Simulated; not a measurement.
Entries from a set of simulations; values are calculated unless marked as measured. Some values are withheld and marked by numbers in brackets.

## BeBrF (built on the sites of a database entry of BaBrF): from the cell to its phonons

The structure is tetragonal, space group P4/nmm (No. 129). Conventional cell: a = 3.244 Å, b = 3.244 Å, c = 8.278 Å, α = 90.00°, β = 90.00°, γ = 90.00°. Nearest to Be lie 4 F at 1.91 Å and 4 Br at 2.70 Å. Nearest to Br lie 4 Be at 2.70 Å. F has 4 Be at 1.91 Å nearest. Farther neighbours and most contacts between anions are not listed.

```
Be Br F
1.0
     3.24434    0.00000    0.00000
     0.00000    3.24434    0.00000
     0.00000    0.00000    8.27845
Be Br F
2 2 2
Direct
  0.50000 0.00000 0.12264
  0.00000 0.50000 0.87736
  0.50000 0.00000 0.70509
  0.00000 0.50000 0.29491
  0.00000 0.00000 0.00000
  0.50000 0.50000 0.00000
```

- method: DFT PBEsol, scalar-relativistic, plane waves, PAW
- program: unnamed code
- settings of one run: cutoff 420 eV, 8×8×4 k-mesh, 4×4×2 q-mesh, fixed occupations
- cost: 5 runs, 2.6 min in all on 8 threads of AMD EPYC 9R14 (Zen 4), shared host (the runs of this entry)
- notes: The structure was built from a prototype and need not be the compound’s stable phase. The program’s warnings: phonon interpolation lacks quadrupole term and vibrations at or below zero. The program warns that the interpolation holds no quadrupole term, so branches close to Γ can be off in this crystal. The starting cell was built on a prototype and not taken from a measurement, so the phase need not exist. With the field response the log warns that the k mesh is coarse for the force constants too, so the frequencies may not be converged. These are harmonic frequencies at zero temperature: anharmonic shifts, linewidths and thermal expansion are left out.
- space group after relaxation (within 0.01 Å): P4/nmm
- volume per atom: 14.5 Å³
- gap on the k-mesh: 1.06 eV
- highest optical mode at the zone centre (no LO-TO term): [1]
- top of the zone-centre spectrum with the field: 638 cm⁻¹
- lowest optical zone-centre mode: -348 cm⁻¹
- mean high-frequency dielectric constant: 4.32
- largest Born charge (third of the trace): 2.66 e
- lowest mode on the q mesh (acoustic modes at Γ apart): -348 cm⁻¹
- highest frequency on the path or at a solved wavevector: 638 cm⁻¹
- imaginary modes on the 4×4×2 q mesh: yes

**Question.** What are the withheld values?

[1] highest optical mode at the zone centre (no LO-TO term) (BeBrF (built on the sites of a database entry of BaBrF)): 542 cm⁻¹. Without the field, the optical modes at Γ span -348 to 542 cm⁻¹ (negative means imaginary).

[Logs are printed without paths, hosts, clocks, repeated set-up lines and the standing remarks that a program may print on its own settings, such as how far it seeks lower states.]

[Hosts, paths, dates, database ids (printed as entryN), source tags and the programs' standing remarks are cut or masked in the printed files.]
